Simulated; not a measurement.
# Rutile SnO2, size series (96 atoms): a short ab initio trajectory, part 2 of 2

Wanted: a short trajectory of rutile SnO2, size series (96 atoms) with its pair distributions.

Kohn-Sham DFT, PBE, PAW (set soft_2), plane waves.

The cell: 32 Sn and 64 O. Only the Γ point is sampled, in a cell whose shortest periodic width is 9 Å.

So far. Step 2 (Dynamics started at 600 K): Over the second half of 150 fs the temperature averages 294 K with swings of 23 K r.m.s. The conserved energy stays within 0.12 meV/atom, peak to peak. From first frame to last O has the largest mean square displacement, 0.013 Å² at the end; the farthest move is 0.24 Å. The mean temperature of 294 K lies well off the 600 K of the input: without a thermostat, part of the starting kinetic energy flows into potential energy (about half from a start near a minimum).

### Step 4. Single point at the last frame

The last frame is solved again with fuller output, to read the electronic structure of a thermally displaced geometry.

input.yaml

```yaml
crystal:
  lattice:
    - [9.474, 0.0, 0.0]
    - [0.0, 9.474, 0.0]
    - [0.0, 0.0, 12.744]
  atoms:
    - { symbol: Sn, position: [0.00033, 0.99681, 0.99884] }
    - { symbol: Sn, position: [0.25138, 0.25639, 0.12065] }
    - { symbol: O, position: [0.14538, 0.15999, 0.99731] }
    - { symbol: O, position: [0.34656, 0.36134, 0.99718] }
    [... 86 atom lines left out ...]
    - { symbol: Sn, position: [0.5073, 0.50049, 0.75192] }
    - { symbol: Sn, position: [0.74982, 0.75357, 0.87554] }
    - { symbol: O, position: [0.66532, 0.64816, 0.74392] }
    - { symbol: O, position: [0.85111, 0.84578, 0.74795] }
    - { symbol: O, position: [0.58115, 0.89899, 0.87724] }
    - { symbol: O, position: [0.90146, 0.59935, 0.87224] }
kpoints:
  mp_grid: { grid: [1, 1, 1] }
hamiltonian:
  xc: pbe
scf:
  occupations: { method: fixed }
output:
  forces: true
  stress: true
  populations: true
  dos:
    method: { smearing: { sigma: 0.1 } }
    de: 0.1
    projected: { site_lists: { O: [O], Sn: [Sn] } }
  eigenvalues: true
  write_density: true
  write_potential: true
  volumetric_format: npy
  elf: true
```

Launch:

```bash
dft run input.yaml --threads 4 --pin off --max-ram 8192MiB --backend cpu --events-out ev --progress --plain --runs-dir out
```

Numbers of over 12 decimals in the logs are rounded to 6 here.

What it wrote:

```text
[...]
Crystal: 96 atoms, lattice volume = 1143.859 Å³
Basis set: ecut = 420 eV, 22419 PW (Γ), exchange–correlation on 128×128×180 points (8 copies of the dense FFT grid, shifted against one another)
Bands: 512, of which v1, the nominal top of the filled ones, is band 416 counted from 1 (415 counted from 0)
Symmetry: 1 space group operations
[...]
k-points: 1
[...]
SCF iter   1: F=—  HF=-229081.137726 eV  |F-HF|=—  |Δ(HF+E_count)|=         —  Δρ=1.41e-3  dr2=1.15e-2  ethr=1.77e-3  ⟨swp⟩=4.0  Hψ=1857  notcnv=0  defer=93
[...]
SCF iter   8: F=-229081.163936 eV  HF=-229081.163936 eV  |F-HF|=1.31e-9  |Δ(HF+E_count)|=   1.91e-7  Δρ=2.07e-6  dr2=4.14e-8  ethr=1.20e-11  ⟨swp⟩=20.0  Hψ=4801  notcnv=0
SCF 1 converged in 8 iterations: F = -229081.163936 eV  dr2 = 4.14e-8
[...]
SCF converged after 8 iterations
Free energy (F): -229081.163936 eV
[...]
Internal energy: -229081.163936 eV  (E = F + TS)
E sigma→0 (E₀):  -229081.163936 eV
Fermi energy:    9.614491 eV
[...]
--- Forces (eV/Å), atoms counted from 1 ---
  atom   1  Sn    -0.69463976     1.22320218     1.02454605
  atom   2  Sn    -0.55426507    -0.30301996     1.18891622
  atom   3  O      0.81094489     0.26508213     0.11893852
  atom   4  O     -0.29934798    -0.44849679     0.78335824
  atom   5  O      0.48776921    -0.39075750    -0.95609316
  atom   6  O      0.04845167    -0.35987943    -0.34442240
  atom   7  Sn    -0.61865592    -0.04113151    -0.61098219
  atom   8  Sn    -1.03323535    -1.65467385     1.11783586
  atom   9  O      0.56206081     0.08024046     0.35214238
  atom  10  O      0.39334078     0.69435414    -1.79588267
  atom  11  O     -0.98313404     1.10630572     0.28468047
  atom  12  O     -0.27525900     0.71668181     1.18032367
  atom  13  Sn     0.79272968     1.04094977    -1.43840972
  atom  14  Sn    -1.78395721    -1.30593939     0.40750509
[...]
atom  95  O      0.88980256    -0.97384862    -0.09177631
  atom  96  O      0.38280869    -0.35506427     0.39156537
  max |Σ_I F_I| component: 2.55e-5 eV/Å
--- Stress (GPa, compression-positive) ---
       10.731541       0.104427      -0.194703
        0.104427      10.393475      -0.038790
       -0.194703      -0.038790      13.251736
  P = ⅓ Tr σ = 11.4589 GPa (114.589 kbar)
--- Band table (eV) ---
[...]
--- Löwdin populations: 96 sites ---
  site symbol       q [e]
     0     Sn     12.2467
     1     Sn     12.2660
     2      O      6.8060
[...]
95      O      6.8097
  spilling = 0.005127 (of n_electrons = 832.000000)
```

Wall time 31 s (4 threads of Arm Neoverse V2, shared host); peak memory 1.7 GiB; 2 min of CPU time.

Read from the output:

```
free energy                                      : -229081.1639 eV
free energy per atom                             : -2386.2621 eV/atom
SCF cycles                                       : 8
pressure                                         : 11.46 GPa
r.m.s. force component                           : 0.7602 eV/Å
longest force                                    : 3 eV/Å
Fermi energy                                     : 9.614 eV
gap (highest filled to lowest empty level) : 1.165 eV
spilling of the projection                       : 0.005127
```

Length of the force by element:

```csv
element,coordination,atoms,mean length of the force (eV/Å),spread,least,most
O,all,64,1.14,0.505,0.0827,3.00
Sn,all,32,1.37,0.489,0.411,2.25
```

Löwdin charges by element (they lack the spilled electrons, 0.044 e an atom on average):

```csv
element,coordination,atoms,mean charge (e),spread,least,most
O,all,64,-0.810,0.0036,-0.817,-0.801
Sn,all,32,1.75,0.0118,1.73,1.78
```

Density of states as counts of states in windows of 1 eV (from the Fermi level), total and the larger projections:

```csv
from (eV),to (eV),total,O p,Sn s,Sn p,O s
-18,-17,44.8,0.6,2.7,7.8,29.5
-17,-16,26.8,0.2,0.5,3.5,18.9
-16,-15,41.6,0.4,0.7,2.5,30.2
-15,-9,0.0,0.0,0.0,0.0,0.0
-9,-8,8.3,4.7,3.1,0.2,0.2
-8,-7,10.7,6.3,3.7,0.3,0.4
-7,-6,35.0,21.0,10.0,1.5,2.1
-6,-5,27.3,19.6,1.4,5.0,0.8
-5,-4,31.0,23.6,1.1,5.4,0.5
-4,-3,59.7,48.0,0.2,8.7,1.7
-3,-2,55.1,47.2,0.7,4.3,1.5
-2,-1,87.0,83.1,0.2,1.1,0.4
-1,0,68.5,66.9,0.0,0.4,0.1
0,1,1.4,1.4,0.0,0.0,0.0
1,2,2.0,0.1,1.3,0.0,0.6
2,3,0.0,0.0,0.0,0.0,0.0
3,4,4.0,1.4,1.7,0.2,0.7
4,5,18.9,5.8,8.4,1.9,2.3
```

With fixed occupations the program's Fermi level is the highest filled level; weight inside the gap is the broadening of levels at its edges.

Between -22 and -18 eV lie 335 more states.

The levels nearest the highest filled one (over half full), pooled over k-points and spins:

```csv
level less the highest filled one (eV),occupation
-0.583,2
-0.557,2
-0.476,2
-0.450,2
-0.378,2
0,2
1.17,0
3.66,0
3.69,0
4.22,0
4.26,0
4.30,0
```

Electrostatic potential energy in the ab plane at fractional z = 0.002, with atoms of Sn and O within 0.2 Å of it. With pseudopotentials it is smooth inside the atoms' cores, unlike the true potential.

Values in eV, 13 rows by 16 columns, each cell a mean:
```
 12  -3  10  15  15  10  -2   8   8  -1  12  16  16  11   0   6
  3   9  13  14  -1 -26  -7   5   5  11  14  14   8 -24 -16   5
 15  15  13  12   1 -18   3  15  15  15  13  12   7 -16  -5  15
 16  12  -5   3  10  12  15  15  15  10 -11  -1  11  13  15  16
 10  -2 -30 -13  13  13  12   9   8   0 -28 -12  13  14  13  10
  3  -1   2  12  15  13   3   0   6  -2   6  13  15  13   4  -1
 24  -4  10  15  16  13  -1  14  24  -3   9  15  15  12  -2  17
 -1   2  12  14   9 -14  -8  -2  -2   3  12  14  15   4  -3  -2
 12  13  13  12   2 -27 -12  13  12  13  13  13   9 -25 -25  10
 16  15   9  10   9   9  13  15  15  15  13  11  10   3   6  16
 14  -4 -29  -6  11  12  13  13  14   7 -20  -8  12  13  14  14
  0  -2 -13   6  14  13   7   0   0   1 -22  -6  15  14  10   1
 19  -3  10  15  15  11  -4  16  16  -3  11  16  16  13  -1  11
```
Columns run along a (9.5 Å; values clipped at the 3rd and 97th percentile), rows up along b (9.5 Å). Atoms in or near the plane, at fractional coordinates: Sn at (0.00, 0.00), O at (0.15, 0.16), O at (0.35, 0.36), Sn at (0.00, 0.50), O at (0.15, 0.65), O at (0.34, 0.84), Sn at (0.49, 0.00), O at (0.66, 0.14), O at (0.86, 0.34), Sn at (0.50, 0.50), O at (0.66, 0.66), O at (0.85, 0.85).

ELF in the ab plane at fractional z = 0.002, with atoms of Sn and O within 0.2 Å of it. It is the smooth field of the valence electrons, not physical close to the nuclei.

Ten even steps from '0' (0.00) to '9' (0.84), each cell a mean:
```
002100023322000210000233210
122100379862212210003798521
111001599896211100016998962
000001597489410000016974884
000000378898400001113789984
003552136885100257621378851
048997411220002799973112210
169968830000003896596200000
159858950000112697797200001
226999830001222369995100112
112477410012100124542001121
002111000112000121000001210
002100025532100121000122210
122100279984222210001577521
111000499688411100003899962
100000388589610000014885895
000110158998500000013788995
015663114664100134321379972
059998411110001589862123310
179758730000002798786100000
159769830000112796598200001
225999720011222489997200112
012465200012101247874000121
002110000122000111210001210
```
Columns run along a (9.5 Å), rows up along b (9.5 Å). Atoms in or near the plane, at fractional coordinates: Sn at (0.00, 0.00), O at (0.15, 0.16), O at (0.35, 0.36), Sn at (0.00, 0.50), O at (0.15, 0.65), O at (0.34, 0.84), Sn at (0.49, 0.00), O at (0.66, 0.14), O at (0.86, 0.34), Sn at (0.50, 0.50), O at (0.66, 0.66), O at (0.85, 0.85).

Mean Löwdin charges: O -0.81, Sn +1.75 e (they miss 0.51 % of the electrons, so they add up to more than the cell's charge). The largest share in the top eV of filled states is O p (99 % of the projected weight), and in the lowest eV of empty states Sn s (63 % of the projected weight).

Local excerpt of 8 atoms (numbers count through the whole input) about O16, which bears the longest force; x, y, z are measured from there.

```csv
atom,x,y,z,distance (Å),bonds,Löwdin charge (e),Fx,Fy,Fz (eV/Å)
O16,0.00,0.00,0.00,0.00,3,-0.81,1.43,2.16,-1.52
Sn14,-0.99,-0.65,1.53,1.94,6,1.77,-1.78,-1.31,0.41
Sn8,-0.93,-0.69,-1.68,2.04,6,1.76,-1.03,-1.65,1.12
Sn85,1.42,1.72,-0.04,2.23,6,1.77,-0.11,-1.66,0.37
O15,-1.86,-1.71,-0.08,2.53,3,-0.81,-0.08,0.27,-0.02
O18,0.40,-2.10,1.61,2.68,3,-0.81,1.06,-1.14,-0.24
O65,2.28,0.75,1.60,2.88,3,-0.81,0.37,-0.84,-0.53
O12,0.38,-2.30,-1.75,2.91,3,-0.81,-0.28,0.72,1.18
```

The column of bonds counts only the pairs O-Sn within 2.52 Å; other neighbours, such as metal atoms beside each other in a compound, aren't counted, and periodic images can show an atom twice.

### Step 5. What came out

| Item | Value |
| --- | --- |
| mean temperature, second half | 294.1 K |
| temperature swing, second half | 23.22 K |
| mean pressure, second half | 11.46 GPa |
| slope of the conserved energy against time, by least squares | 0.037 meV/atom/ps |
| free energy per atom | -2386.2621 eV/atom |
| density | 7.001 g/cm³ |
| pressure | 11.46 GPa |
| r.m.s. force component | 0.7602 eV/Å |
| gap (highest filled to lowest empty level) | 1.165 eV |
| wall time of the 2 DFT runs | 27 min |

Over the second half of 150 fs the temperature averages 294 K with swings of 23 K r.m.s. The conserved energy stays within 0.12 meV/atom, peak to peak. The mean temperature of 294 K lies well off the 600 K of the input: without a thermostat, part of the starting kinetic energy flows into potential energy (about half from a start near a minimum). The run spans 0.15 ps, too short for its means to be equilibrium values. Counting bonds as in the table, all O atoms have 3 and all Sn atoms have 6 bonded neighbours. Between filled and empty levels lie 1.17 eV at Γ alone; the mesh holds the band edges only if they fold onto it, so the gap at this level can be narrower or closed, while semilocal functionals tend to narrow gaps against experiment.

What to keep in mind: The pressure of 11 GPa is that of one thermal frame at a volume set beforehand, without the kinetic term.

[Logs are printed without paths, hosts, clocks, repeated set-up lines and the standing remarks that a program may print on its own settings, such as how far it seeks lower states.]

[Hosts, paths, dates, database ids (printed as entryN), source tags and the programs' standing remarks are cut or masked in the printed files.]
